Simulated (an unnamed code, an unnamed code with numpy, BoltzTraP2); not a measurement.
Computed results, one entry a study.

```json
{"subject": "What limits the mobility in NaTlF2 (invented, CuAu-ordered zincblende type)", "lattice_ang": [[3.6722, 0.0, 0.0], [0.0, 3.6722, 0.0], [0.0, 0.0, 5.7592]], "atoms": [["Na", 0.0, 0.0, 1.0], ["Tl", 0.5, 0.5, 0.5], ["F", 0.0, 0.5, 0.2014], ["F", 0.5, 0.0, 0.7986]], "method": "DFT LDA, scalar-relativistic, plane waves, PAW", "program": "unnamed code and the unnamed code with numpy post-processing", "settings_of_one_run": "cutoff 420 eV, 8×8×6 k-mesh, fixed occupations", "cost": "3 runs, 3.3 min in all on 2 threads of Arm Neoverse V2, shared host (the runs of this entry)", "notes": "The structure was built from a prototype and need not be the compound’s stable phase. The continuum model cannot tell whether a carrier traps itself on a few atoms, as holes do in many halides and oxides. These are closed-form models on parabolic, isotropic bands, good for trends. They leave out intervalley, optical deformation and piezoelectric scattering, so where polar coupling is weak the mobilities can be several times too high, for holes up to ten times. Semilocal functionals usually give gaps that are too small, and light masses that are too light along with them. Spin–orbit coupling is left out, which can shift and split bands of the heavier elements. The structure was built on a prototype and is not known to exist; its stability against other structures was not tested.", "results": {"electron_polaron": "α = 4.14, binding 160 meV, Hellwarth mobility (polar modes) 5.14 cm²/Vs at 300 K", "hole_polaron": "α = 4.79, binding 188 meV, Hellwarth mobility (polar modes) 2.2 cm²/Vs at 300 K"}}
```

[Launcher and loader lines and one remark on files are left out of these logs.]

[Logs are printed without paths, hosts, clocks, repeated set-up lines and the standing remarks that a program may print on its own settings, such as how far it seeks lower states.]

[Hosts, paths, dates, database ids (printed as entryN), source tags and the programs' standing remarks are cut or masked in the printed files.]
